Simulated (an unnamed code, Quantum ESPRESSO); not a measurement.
# Gate doping of 1T-ZnF2, 1 layer, part 2 of 8

Aim: where the induced charge goes and how the bands change when 1T-ZnF2, 1 layer is doped by a gate.

Quantum ESPRESSO 7.5; plane-wave DFT, PBE, GBRV ultrasoft pseudopotentials; geometry by the unnamed code with PAW datasets.

So far: Set-up; Relaxation with the unnamed code.

**3. Ground state: neutral sheet, no gate**

The neutral sheet is the reference for densities and bands.

Level of this step: plane-wave DFT, PBE, GBRV ultrasoft pseudopotentials (Quantum ESPRESSO 7.5).

The input, g0.in:

```
&control
  prefix = 'g0'
  outdir = './out'
  pseudo_dir = './pseudo'
  calculation = 'scf'
  tprnfor = .true.
  tefield = .true.
  dipfield = .true.
/
&system
  ibrav = 0
  nat = 3
  ntyp = 2
  ecutwfc = 40
  ecutrho = 200
  occupations = 'smearing'
  smearing = 'fd'
  degauss = 0.004
  edir = 3
  emaxpos = 0.228915
  eopreg = 0.01
  eamp = 0.0
  nbnd = 23
/
&electrons
  conv_thr = 1e-07
  mixing_beta = 0.4
  electron_maxstep = 120
  mixing_mode = 'local-TF'
/
ATOMIC_SPECIES
  F   18.9984  f_pbe_v1.4.uspp.F.UPF
  Zn  65.3800  zn_pbe_v1.uspp.F.UPF
CELL_PARAMETERS angstrom
  3.17212205224709 -0.00000000000000 0.00000000000000
  -1.58606102612354 2.74713828115081 0.00000000000000
  0.00000000000000 0.00000000000000 24.07486515440000
ATOMIC_POSITIONS crystal
  F   0.666666666667 0.333333333333 0.459264699855
  Zn  0.000000000000 -0.000000000000 0.500000083733
  F   0.333333333333 0.666666666667 0.540735216412
K_POINTS automatic
  18 18 1 0 0 0
```

On the command line:

```bash
OMP_NUM_THREADS=1 mpirun -n 4 pw.x -nk 4 -in g0.in > g0.out
```

The log of the run:

```text
Program PWSCF v.7.5 starts
[citation notice left out]

     Parallel version (MPI & OpenMP), running on       4 processor cores
     Number of MPI processes:                 4
     Threads/MPI process:                     1

     MPI processes distributed on     1 nodes
[...]
Current dimensions of program PWSCF are:
     Max number of different atomic species (ntypx) = 10
     Max number of k-points (npk) =  40000
     Max angular momentum in pseudopotentials (lmaxx) =  4
     Presently no symmetry can be used with electric field

     K-points division:     npool     =       4
     Subspace diagonalization in iterative solution of the eigenvalue problem:
     a serial algorithm will be used

     G-vector sticks info
     --------------------
     sticks:   dense  smooth     PW     G-vecs:    dense   smooth      PW
     Sum         499     397    139                67879    48195    9509

     Using Slab Decomposition

     bravais-lattice index     =            0
     lattice parameter (alat)  =       5.9944  a.u.
     unit-cell volume          =    1415.7640 (a.u.)^3
     number of atoms/cell      =            3
     number of atomic types    =            2
     number of electrons       =        34.00
     number of Kohn-Sham states=           23
     kinetic-energy cutoff     =      40.0000  Ry
     charge density cutoff     =     200.0000  Ry
     scf convergence threshold =      1.0E-07
     mixing beta               =       0.4000
     number of iterations used =            8  local-TF  mixing
     Exchange-correlation= SLA  PW   PBE  PBE
                           (   1   4   3   4   0   0   0)

     celldm(1)=   5.994442  celldm(2)=   0.000000  celldm(3)=   0.000000
     celldm(4)=   0.000000  celldm(5)=   0.000000  celldm(6)=   0.000000

     crystal axes: (cart. coord. in units of alat)
               a(1) = (   1.000000  -0.000000   0.000000 )
               a(2) = (  -0.500000   0.866025   0.000000 )
               a(3) = (   0.000000   0.000000   7.589514 )

     reciprocal axes: (cart. coord. in units 2 pi/alat)
               b(1) = (  1.000000  0.577350 -0.000000 )
               b(2) = (  0.000000  1.154701 -0.000000 )
               b(3) = ( -0.000000 -0.000000  0.131761 )

     PseudoPot. # 1 for F  read from file:
     ./pseudo/f_pbe_v1.4.uspp.F.UPF
     Pseudo is Ultrasoft, Zval =  7.0
     Generated by new atomic code, or converted to UPF format
     Using radial grid of  799 points,  4 beta functions with:
                l(1) =   0
                l(2) =   0
                l(3) =   1
                l(4) =   1
     Q(r) pseudized with  8 coefficients,  rinner =    0.950   0.950   0.950

     PseudoPot. # 2 for Zn read from file:
     ./pseudo/zn_pbe_v1.uspp.F.UPF
     Pseudo is Ultrasoft, Zval = 20.0
     Generated by new atomic code, or converted to UPF format
     Using radial grid of  943 points,  6 beta functions with:
                l(1) =   0
                l(2) =   0
                l(3) =   1
                l(4) =   1
                l(5) =   2
                l(6) =   2
     Q(r) pseudized with  8 coefficients,  rinner =    1.100   1.100   1.100
                                                       1.100   1.100

     atomic species   valence    mass     pseudopotential
     F                 7.00    18.99840     F ( 1.00)
     Zn               20.00    65.38000     Zn( 1.00)

     No symmetry found

   Cartesian axes

     site n.     atom                  positions (alat units)
         1        F      tau(   1) = (   0.5000000   0.2886751   3.4855959  )
         2        Zn     tau(   2) = (   0.0000000   0.0000000   3.7947577  )
         3        F      tau(   3) = (  -0.0000000   0.5773503   4.1039176  )

     number of k points=   164  Fermi-Dirac smearing, width (Ry)=  0.0040

     Number of k-points >= 100: set verbosity='high' to print them.

     Dense  grid:    67879 G-vectors     FFT dimensions: (  27,  27, 216)

     Smooth grid:    48195 G-vectors     FFT dimensions: (  25,  25, 192)

     Initial potential from superposition of free atoms

     starting charge      33.9999, renormalised to      34.0000

     negative rho (up, down):  8.469E-04 0.000E+00

     Adding external electric field

     Computed dipole along edir(3) :
        Dipole                0.0000 Ry au,          0.0000 Debye
        Dipole field          0.0000 Ry au,

        Potential amp.       -0.0000 Ry
        Total length         45.0400 bohr

     Starting wfcs are   21 randomized atomic wfcs +    2 random wfcs

     Self-consistent Calculation

     iteration #  1     ecut=    40.00 Ry     beta= 0.40
     Davidson diagonalization with overlap
     ethr =  1.00E-02,  avg # of iterations =  9.9

     negative rho (up, down):  4.609E-04 0.000E+00

     Adding external electric field

     Computed dipole along edir(3) :
        Dipole               -0.0066 Ry au,         -0.0169 Debye
        Dipole field         -0.0001 Ry au,

        Potential amp.        0.0053 Ry
        Total length         45.0400 bohr

     total energy              =    -558.97418541 Ry
     estimated scf accuracy    <       0.35697607 Ry

     iteration #  2     ecut=    40.00 Ry     beta= 0.40
[...]
negative rho (up, down):  2.901E-04 0.000E+00

[...]
Dipole               -0.0238 Ry au,         -0.0604 Debye
[...]
total energy              =    -558.94872951 Ry
     estimated scf accuracy    <       0.10486690 Ry

     iteration #  3     ecut=    40.00 Ry     beta= 0.40
[...]
negative rho (up, down):  1.039E-03 0.000E+00

[...]
Dipole               -0.0299 Ry au,         -0.0761 Debye
[...]
total energy              =    -558.96073732 Ry
     estimated scf accuracy    <       0.01074719 Ry

     iteration #  4     ecut=    40.00 Ry     beta= 0.40
[...]
negative rho (up, down):  2.674E-03 0.000E+00

[...]
Dipole               -0.0209 Ry au,         -0.0532 Debye
[...]
total energy              =    -558.96064859 Ry
     estimated scf accuracy    <       0.00149875 Ry

     iteration #  5     ecut=    40.00 Ry     beta= 0.40
[...]
negative rho (up, down):  3.048E-03 0.000E+00

[...]
Dipole                0.0113 Ry au,          0.0287 Debye
[...]
total energy              =    -558.96085258 Ry
     estimated scf accuracy    <       0.00029513 Ry

     iteration #  6     ecut=    40.00 Ry     beta= 0.40
[...]
negative rho (up, down):  3.096E-03 0.000E+00

[...]
Dipole                0.0185 Ry au,          0.0469 Debye
[...]
total energy              =    -558.96086162 Ry
     estimated scf accuracy    <       0.00007900 Ry

     iteration #  7     ecut=    40.00 Ry     beta= 0.40
[...]
negative rho (up, down):  2.449E-03 0.000E+00

[...]
Dipole                0.0248 Ry au,          0.0630 Debye
[...]
total energy              =    -558.96084524 Ry
     estimated scf accuracy    <       0.00004001 Ry

     iteration #  8     ecut=    40.00 Ry     beta= 0.40
[...]
negative rho (up, down):  1.741E-03 0.000E+00

[...]
Dipole                0.0237 Ry au,          0.0602 Debye
[...]
total energy              =    -558.96082564 Ry
     estimated scf accuracy    <       0.00003605 Ry

     iteration #  9     ecut=    40.00 Ry     beta= 0.40
[...]
negative rho (up, down):  1.408E-03 0.000E+00

[...]
Dipole                0.0132 Ry au,          0.0335 Debye
[...]
total energy              =    -558.96081169 Ry
     estimated scf accuracy    <       0.00001914 Ry

     iteration # 10     ecut=    40.00 Ry     beta= 0.40
[...]
negative rho (up, down):  1.106E-03 0.000E+00

[...]
Dipole                0.0073 Ry au,          0.0185 Debye
[...]
total energy              =    -558.96081189 Ry
     estimated scf accuracy    <       0.00000521 Ry

     iteration # 11     ecut=    40.00 Ry     beta= 0.40
[...]
negative rho (up, down):  1.154E-03 0.000E+00

[...]
Dipole                0.0052 Ry au,          0.0133 Debye
[...]
total energy              =    -558.96081114 Ry
     estimated scf accuracy    <       0.00000266 Ry

     iteration # 12     ecut=    40.00 Ry     beta= 0.40
[...]
negative rho (up, down):  9.813E-04 0.000E+00

[...]
Dipole                0.0025 Ry au,          0.0064 Debye
[...]
total energy              =    -558.96081031 Ry
     estimated scf accuracy    <       0.00000146 Ry

     iteration # 13     ecut=    40.00 Ry     beta= 0.40
[...]
negative rho (up, down):  8.154E-04 0.000E+00

[...]
Dipole                0.0006 Ry au,          0.0016 Debye
[...]
total energy              =    -558.96080996 Ry
     estimated scf accuracy    <       0.00000068 Ry

     iteration # 14     ecut=    40.00 Ry     beta= 0.40
[...]
negative rho (up, down):  7.867E-04 0.000E+00

[...]
Dipole                0.0004 Ry au,          0.0011 Debye
[...]
total energy              =    -558.96080995 Ry
     estimated scf accuracy    <       0.00000019 Ry

     iteration # 15     ecut=    40.00 Ry     beta= 0.40
[...]
negative rho (up, down):  7.617E-04 0.000E+00

[...]
Dipole                0.0001 Ry au,          0.0004 Debye
[...]
End of self-consistent calculation

     Number of k-points >= 100: set verbosity='high' to print the bands.

     the Fermi energy is    -4.6086 ev

!    total energy              =    -558.96081009 Ry
     estimated scf accuracy    <       0.00000007 Ry
     smearing contrib. (-TS)   =       0.00000000 Ry
     internal energy E=F+TS    =    -558.96081009 Ry

     The total energy is F=E-TS. E is the sum of the following terms:
     one-electron contribution =   -3248.66569392 Ry
     hartree contribution      =    1624.88952859 Ry
     xc contribution           =     -61.02895381 Ry
     ewald contribution        =    1125.84430905 Ry
     electric field correction =       0.00000000 Ry

     convergence has been achieved in  15 iterations

     Forces acting on atoms (cartesian axes, Ry/au):

     atom    1 type  1   force =    -0.00000009    0.00000009   -0.00069401
     atom    2 type  2   force =     0.00000043   -0.00000009    0.00039267
     atom    3 type  1   force =    -0.00000034   -0.00000000    0.00030134

     Total force =     0.000852     Total SCF correction =     0.000982
     SCF correction compared to forces is large: reduce conv_thr to get better values

[...]
=------------------------------------------------------------------------------=
   JOB DONE.
=------------------------------------------------------------------------------=
```

Read from the output:

- free energy: -7605.0492 eV
- Fermi energy: -4.609 eV
- dipole along the normal: 8.33e-5 e·Å
- valence top, on the run's zero: -6.871 eV
- conduction bottom, on the run's zero: -2.333 eV
- gap by band count: 4.538 eV

The run needed 15 iterations to bring the estimated error under 1e-07 Ry.

**4. Density by pp.x**

The density shows how far the electrons spill into the vacuum.

The input, g0.rho.in:

```
&inputpp
  prefix = 'g0'
  outdir = './out'
  filplot = 'g0.rho.dat'
  plot_num = 0
/
```

On the command line:

```bash
OMP_NUM_THREADS=1 mpirun -n 4 pp.x -in g0.rho.in > g0.rho.out
```

The log of the run:

```text
[banner, memory and clock lines left out]
Program POST-PROC v.7.5 starts

          URL

     ./out/g0.save/

     IMPORTANT: XC functional enforced from input :
     Exchange-correlation= PBE
                           (   1   4   3   4   0   0   0)
     Any further DFT definition will be discarded
     Please, verify this is what you really want

     negative rho (up, down):  7.617E-04 0.000E+00

     Adding external electric field

     Computed dipole along edir(3) :
        Dipole                0.0001 Ry au,          0.0004 Debye
        Dipole field          0.0000 Ry au,

        Potential amp.       -0.0001 Ry
        Total length         45.0400 bohr

     Calling punch_plot, plot_num =   0
     Writing data to file  g0.rho.dat
     Message from routine chdens:
     namelist plot not found or invalid, exiting
```

This step gave:

```
electrons by integration : 34.00 e
```

The valence density, planar mean oscillates, so the rows of the table below give means over windows of 1 Å about each position, cut where the curve ends. Its maxima inside the range that stand out by 2 % of the span (Å: e/Å³): 11.0: 1.07, 12.0: 3.52, 13.0: 1.07. Its minima: 11.5: 0.773, 12.6: 0.773.

Mean over planes. Table of valence density, planar mean by z; means over each step:

z (Å), valence density, planar mean (e/Å³) and a bar:
```
        8       0.00 
        9       0.00 
       10       0.06 #
       11       0.80 ###########
       12       2.12 ##############################
       13       0.84 ############
       14       0.08 #
       15       0.00 
       16       0.00
```

Valence density in the ca plane at fractional y = 0.333, with atoms of F within 0.2 Å of it. It is the smooth field of the valence electrons, not physical close to the nuclei.

Ten steps, logarithmic in the rise over the least value, from '0' (0 e/Å³) to '9' (11 e/Å³), each cell a mean:
```
00000000000000000012443211110000000000000000
00000000000000000025886310000000000000000000
00000000000000000036997310000000000000000000
00000000000000000025786311000000000000000000
00000000000000000012443211110000000000000000
00000000000000000000112222221000000000000000
00000000000000000000012333321000000000000000
00000000000000000001122222221000000000000000
```
Columns run along c (16.0 Å, from fractional 0.15 to 0.81 of the cell), rows up along a (3.2 Å). Atoms in or near the plane, at fractional coordinates: F at (0.46, 0.67).

**5. Potential by pp.x**

The neutral sheet's potential is written as the reference.

The input, g0.pot.in:

```
&inputpp
  prefix = 'g0'
  outdir = './out'
  filplot = 'g0.pot.dat'
  plot_num = 11
/
```

On the command line:

```bash
OMP_NUM_THREADS=1 mpirun -n 4 pp.x -in g0.pot.in > g0.pot.out
```

(Part 2 of 8 ends here.)

[Logs are printed without paths, hosts, clocks, repeated set-up lines and the standing remarks that a program may print on its own settings, such as how far it seeks lower states.]

[Hosts, paths, dates, database ids (printed as entryN), source tags and the programs' standing remarks are cut or masked in the printed files.]

[Maps of the electrostatic potential energy from the unnamed code leave out the sawtooth potential of an applied field or a dipole correction, so their vacuum need not be flat; planar profiles and work functions include it.]
